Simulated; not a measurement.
In doubt: masses and optical values from hybrid runs of this build are listed as unsure, which bears on the screening that GW takes from such a start.

Rows from a G0W0 calculation on MoS2/WS2 (van der Waals superlattice) (P3m1) (G0W0 on HSE06, plane waves, PAW; PAW set soft_1; 9×9×2 mesh, 190 empty bands, screening to 90 eV, PAW set soft_1 files), in eV. Spin-orbit coupling is left out.

The structure was built from a prototype and need not be the compound's stable phase.

```csv
row,Σx,Σc,Vxc,Z
A,-18.92,2.00,-17.13,0.79
B,-19.52,1.44,-18.39,0.78
C,-19.68,0.68,-19.28,0.78
D,-13.39,-3.60,-17.27,0.79
E,-14.73,-4.15,-19.21,0.77
F,-13.58,-4.07,-17.96,0.78
```

Which rows are filled states and which are empty ones, and how can one tell?

Filled: A, B and C. Empty: D, E and F. The sign of Σc tells: for a filled state bare exchange, which holds its interaction with itself, lies below Vxc (Σx − Vxc is -0.4 eV or lower here) and screening gives part back as a positive Σc. For an empty state Σx lies above Vxc (+3.9 eV or more) and the Coulomb hole leaves Σc negative.

Cost of the run (G0W0, HSE06, MoWS4, 6 atoms, k-mesh 9×9×2, cutoff 420 eV, 190 empty bands, screening cutoff 90 eV, contour deformation): 86 s of wall time on 1 × NVIDIA H100 80GB HBM3 (shared by up to 6 runs) with 3 threads of AMD EPYC 7R13 (Zen 3), shared host.

[Paths, hosts, dates, memory and timing lines, banners, echoed tables and standing remarks are left out of the program output.]

[Logs are printed without paths, hosts, clocks, repeated set-up lines and the standing remarks that a program may print on its own settings, such as how far it seeks lower states.]

[Runs of the session that timed out or met a known fault of the program may be left out.]

[Cells called generated may have been cut or substituted from an entry of the Crystallography Open Database or the Materials Project.]

[Hosts, paths, dates, database ids (printed as entryN), source tags and the programs' standing remarks are cut or masked in the printed files.]
